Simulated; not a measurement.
# Ta(100) with 4 layers of random Ta-Ru, 2x2: scattering by chemical disorder

How strongly does chemical disorder scatter in Ta(100) with 4 layers of random Ta-Ru, 2x2?

Method: plane-wave DFT, PBE, PAW files; ballistic transport by layer matching (Landauer), zero bias; PAW set soft_1.

Most raw output is cut from this account.

## Step 1: Starting point

The cell holds 56 atoms: 44 Ta and 12 Ru. Its edges and angles: a = 6.605 Å, b = 6.605 Å, c = 23.118 Å, α = 90.0°, β = 90.0°, γ = 90.0°. It derives from Ta. Regions: lead, 40 atoms (40 Ta); scattering region, 16 atoms (12 Ru and 4 Ta). The structure is stacked along c, and the current runs across the ab planes.

## Step 2: With 4 alloy layers

In 4 layers a share of 0.75 of the sites is given to Ru at random. The layers about the cell's end stay perfect and serve as the lead. Energies from -0.05 to 0.05 eV in steps of 0.05 eV are too few for the program's thermal sum, so it prints no conductance; for a metal the transmission near the Fermi level serves, at a fraction of the cost.

Input file input.yaml:

```yaml
crystal:
  lattice:
    - [6.60512, 0.0, 0.0]
    - [0.0, 6.60512, 0.0]
    - [0.0, 0.0, 23.11792]
  atoms:
    - { symbol: Ta, position: [0.0, 0.0, 0.0357142857] }
    - { symbol: Ta, position: [0.0, 0.5, 0.0357142857] }
    - { symbol: Ta, position: [0.5, 0.0, 0.0357142857] }
    - { symbol: Ta, position: [0.5, 0.5, 0.0357142857] }
    - { symbol: Ta, position: [0.25, 0.25, 0.1071428571] }
    - { symbol: Ta, position: [0.25, 0.75, 0.1071428571] }
    - { symbol: Ta, position: [0.75, 0.25, 0.1071428571] }
    - { symbol: Ta, position: [0.75, 0.75, 0.1071428571] }
[... 44 atom lines left out ...]
    - { symbol: Ta, position: [0.25, 0.25, 0.9642857143] }
    - { symbol: Ta, position: [0.25, 0.75, 0.9642857143] }
    - { symbol: Ta, position: [0.75, 0.25, 0.9642857143] }
    - { symbol: Ta, position: [0.75, 0.75, 0.9642857143] }
kpoints:
  mp_grid: { grid: [4, 4, 1] }
hamiltonian:
  xc: pbe
  pseudopotentials: { kind: paw, paw: { folder: soft_1 } }
scf:
  occupations: { method: fermi_dirac, width: 0.1 }
output:
  transmission: { leads: [[0, 4]], kmesh: [8, 8], e_range: [-0.05, 0.05], de: 0.05 }
  write_potential: true
  write_density: true
  volumetric_format: npy
```

Launch:

```console
$ dft run input.yaml --threads 4 --pin off --max-ram 15360MiB --backend cpu --events-out ev --progress --plain --runs-dir out
```

Elapsed: 13 min, on 4 threads of Arm Neoverse V1, shared host; peak memory 8.6 GiB; 43 min of CPU time.

Numbers from this step:

```yaml
free_energy: -507605.4528 eV
energy_at_zero_smearing: -507604.2745 eV
fermi_energy: 18.20 eV
cell_area: 43.63 Å²
transmission_per_spin_nearest_the_fermi_level: 3.151
open_channels_per_spin_nearest_the_fermi_level: 10.42
step_of_the_lead_s_potential: 10.5 meV
```

Per spin. Transmission, zone mean against energy, zero at the Fermi level:

| energy (eV) | transmission, zone mean |
| --- | --- |
| -0.0500 | 3.07 |
| 0.0000 | 3.15 |
| 0.0500 | 3.05 |

Per spin. The open channels, zone mean, lead by energy, zero at the Fermi level:

| energy (eV) | open channels, zone mean, lead |
| --- | --- |
| -0.0500 | 10.3 |
| 0.0000 | 10.4 |
| 0.0500 | 9.86 |

Transmission over k1 and k2. At 0.0000 eV from the Fermi level.

Values, 8 rows by 8 columns:
```
2.55 1.77 2.12 2.59 3.19 3.25 2.16 1.84
1.80 2.12 2.73 3.26 3.90 4.08 3.53 2.16
2.55 2.59 3.26 4.71 5.59 5.20 4.08 3.25
2.96 3.19 3.90 5.59 5.74 5.59 3.90 3.19
2.55 3.25 4.08 5.20 5.59 4.71 3.26 2.59
1.80 2.16 3.53 4.08 3.90 3.26 2.73 2.12
2.55 1.84 2.16 3.25 3.19 2.59 2.12 1.77
2.27 2.55 1.80 2.55 2.96 2.55 1.80 2.55
```
Columns: k1 (b1) from -0.5 to 0.375; rows upwards: k2 (b2) from -0.5 to 0.375.

Open channels over k1 and k2. At 0.0000 eV from the Fermi level.

Ten even steps from '_' (4.0) to '@' (14.0):
```
::__++%%%%%%++__
==++@@@@@@@@@@++
**%%@@######@@%%
**%%@@######@@%%
**%%@@######@@%%
==++@@@@@@@@@@++
::__++%%%%%%++__
__::==******==::
```
Columns: k1 (b1) from -0.5 to 0.375; rows upwards: k2 (b2) from -0.5 to 0.375.

Over the solved energies the transmission per spin lies between 3.05 and 3.15, out of 10.2 channels of the lead on average (up to 10.4).

## Step 3: With 8 alloy layers

In 8 layers a share of 0.75 of the sites is given to Ru at random. A fresh draw is used; the growth of the resistance with length is what counts.

System of this step: Ta(100) with 8 layers of random Ta-Ru, 2x2. The cell holds 72 atoms: 48 Ta and 24 Ru. Cell: a = 6.605 Å, b = 6.605 Å, c = 29.723 Å, α = 90.0°, β = 90.0°, γ = 90.0°. It derives from Ta. Regions: lead, 40 atoms (40 Ta); scattering region, 32 atoms (8 Ta and 24 Ru). The structure is stacked along c, and the current runs across the ab planes.

Input file input.yaml:

```yaml
crystal:
  lattice:
    - [6.60512, 0.0, 0.0]
    - [0.0, 6.60512, 0.0]
    - [0.0, 0.0, 29.72304]
  atoms:
    - { symbol: Ta, position: [0.0, 0.0, 0.0277777778] }
    - { symbol: Ta, position: [0.0, 0.5, 0.0277777778] }
    - { symbol: Ta, position: [0.5, 0.0, 0.0277777778] }
    - { symbol: Ta, position: [0.5, 0.5, 0.0277777778] }
    - { symbol: Ta, position: [0.25, 0.25, 0.0833333333] }
    - { symbol: Ta, position: [0.25, 0.75, 0.0833333333] }
    - { symbol: Ta, position: [0.75, 0.25, 0.0833333333] }
    - { symbol: Ta, position: [0.75, 0.75, 0.0833333333] }
[... 60 atom lines left out ...]
    - { symbol: Ta, position: [0.25, 0.25, 0.9722222222] }
    - { symbol: Ta, position: [0.25, 0.75, 0.9722222222] }
    - { symbol: Ta, position: [0.75, 0.25, 0.9722222222] }
    - { symbol: Ta, position: [0.75, 0.75, 0.9722222222] }
kpoints:
  mp_grid: { grid: [4, 4, 1] }
hamiltonian:
  xc: pbe
  pseudopotentials: { kind: paw, paw: { folder: soft_1 } }
scf:
  occupations: { method: fermi_dirac, width: 0.1 }
output:
  transmission: { leads: [[0, 4]], kmesh: [8, 8], e_range: [-0.05, 0.05], de: 0.05 }
  write_potential: true
  write_density: true
  volumetric_format: npy
```

Wall time 33 min (4 threads); peak memory 8.8 GiB; 1.9 h of CPU time.

Numbers from this step:

| Item | Value |
| --- | --- |
| free energy | -617874.6141 eV |
| energy at zero smearing | -617872.7992 eV |
| Fermi energy | 17.96 eV |
| transmission per spin nearest the Fermi level | 2.465 |
| open channels per spin nearest the Fermi level | 10.48 |
| step of the lead's potential | 13.1 meV |

Per spin. The transmission, zone mean by energy, zero at the Fermi level:

| energy (eV) | transmission, zone mean |
| --- | --- |
| -0.0500 | 2.57 |
| 0.0000 | 2.46 |
| 0.0500 | 2.37 |

Over the solved energies the transmission per spin lies between 2.37 and 2.57, out of 10.3 channels of the lead on average (up to 10.5).

## Step 4: With 12 alloy layers

In 12 layers a share of 0.75 of the sites is given to Ru at random. A fresh draw is used; the growth of the resistance with length is what counts.

System of this step: Ta(100) with 12 layers of random Ta-Ru, 2x2. The cell holds 88 atoms: 52 Ta and 36 Ru. Cell: a = 6.605 Å, b = 6.605 Å, c = 36.328 Å, α = 90.0°, β = 90.0°, γ = 90.0°. It derives from Ta. Regions: lead, 40 atoms (40 Ta); scattering region, 48 atoms (36 Ru and 12 Ta). The structure is stacked along c, and the current runs across the ab planes.

Input file input.yaml:

```yaml
crystal:
  lattice:
    - [6.60512, 0.0, 0.0]
    - [0.0, 6.60512, 0.0]
    - [0.0, 0.0, 36.32816]
  atoms:
    - { symbol: Ta, position: [0.0, 0.0, 0.0227272727] }
    - { symbol: Ta, position: [0.0, 0.5, 0.0227272727] }
    - { symbol: Ta, position: [0.5, 0.0, 0.0227272727] }
    - { symbol: Ta, position: [0.5, 0.5, 0.0227272727] }
    - { symbol: Ta, position: [0.25, 0.25, 0.0681818182] }
    - { symbol: Ta, position: [0.25, 0.75, 0.0681818182] }
    - { symbol: Ta, position: [0.75, 0.25, 0.0681818182] }
    - { symbol: Ta, position: [0.75, 0.75, 0.0681818182] }
[... 76 atom lines left out ...]
    - { symbol: Ta, position: [0.25, 0.25, 0.9772727273] }
    - { symbol: Ta, position: [0.25, 0.75, 0.9772727273] }
    - { symbol: Ta, position: [0.75, 0.25, 0.9772727273] }
    - { symbol: Ta, position: [0.75, 0.75, 0.9772727273] }
kpoints:
  mp_grid: { grid: [4, 4, 1] }
hamiltonian:
  xc: pbe
  pseudopotentials: { kind: paw, paw: { folder: soft_1 } }
scf:
  occupations: { method: fermi_dirac, width: 0.1 }
output:
  transmission: { leads: [[0, 4]], kmesh: [8, 8], e_range: [-0.05, 0.05], de: 0.05 }
  write_potential: true
  write_density: true
  volumetric_format: npy
```

Run time: 50 min. Hardware: 4 threads; peak memory 9.5 GiB; 2.9 h of CPU time.

This step gave:

```
free energy                                   : -728145.1824 eV
energy at zero smearing                       : -728142.8177 eV
Fermi energy                                  : 17.82 eV
transmission per spin nearest the Fermi level : 1.916
step of the lead's potential                  : 16.6 meV
```

Per spin. The transmission, zone mean by energy, zero at the Fermi level:

| energy (eV) | transmission, zone mean |
| --- | --- |
| -0.0500 | 2.07 |
| 0.0000 | 1.92 |
| 0.0500 | 1.94 |

Over the solved energies the transmission per spin lies between 1.92 and 2.07, out of 10.3 channels of the lead on average (up to 10.5).

## Step 5: The fit

This step: plane-wave DFT, PBE, PAW files; ballistic transport by layer matching (Landauer), zero bias; residual resistivity from the slope of the area resistance, atoms on the host's lattice; PAW set soft_1.

Numbers from this step:

```yaml
resistivity: 78.61 µΩ cm
intercept: 0.7335 fΩ m²
scatter_about_the_fit: 0.02524 fΩ m²
```

Resistance, by row:

| run | length (Å) | T | channels N | RA (fΩ m²) |
| --- | --- | --- | --- | --- |
| n4 | 6.605 | 3.089 | 10.19 | 1.271 |
| n8 | 13.21 | 2.467 | 10.32 | 1.736 |
| n12 | 19.82 | 1.973 | 10.34 | 2.309 |

Table of area resistance by length of the alloy:

| length of the alloy (Å) | area resistance (fΩ m²) |
| --- | --- |
| 6.61 | 1.27 |
| 13.21 | 1.74 |
| 19.82 | 2.31 |

The area resistance goes from 1.3 to 2.3 fΩ m² between 6.6 and 19.8 Å, a slope of 79 µΩ cm.

By hand from the end points: (2.309 − 1.271) fΩ m² / (19.82 − 6.61) Å = 79 µΩ cm, since 1 fΩ m² per Å is 1000 µΩ cm.

## Step 6: Summary of results

```json
{
  "resistivity from the slope": "78.6 µΩ cm",
  "area resistance over 6.61 Å": "1.27 fΩ m²",
  "area resistance over 13.2 Å": "1.74 fΩ m²",
  "area resistance over 19.8 Å": "2.31 fΩ m²"
}
```

What this shows: The slope gives 79 µΩ cm. The points scatter by 0.025 fΩ m² about the line, with one random draw a length in a 2x2 cell, so the slope is a rough value. The lead's own channel count moves between the runs (10.2, 10.3 and 10.3), which shifts RA and the slope too. Read with a model of isotropic scattering on a spherical Fermi surface and the lead's 1.8×10¹⁵ S/m², this slope means a mean free path near 5.3 Å (a rough figure, since the alloy's own channel count differs); over these lengths the model's slope is within 3 % of its bulk resistivity, though a free path of a few ångströms strains the picture. The atoms sit on the host's lattice, so scattering by size misfit is left out. With 75 % of Ru, whose own structure is another, this is a hypothetical phase. Spin-orbit coupling is left out, which matters for Ta.

[Logs are printed without paths, hosts, clocks, repeated set-up lines and the standing remarks that a program may print on its own settings, such as how far it seeks lower states.]

[Hosts, paths, dates, database ids (printed as entryN), source tags and the programs' standing remarks are cut or masked in the printed files.]
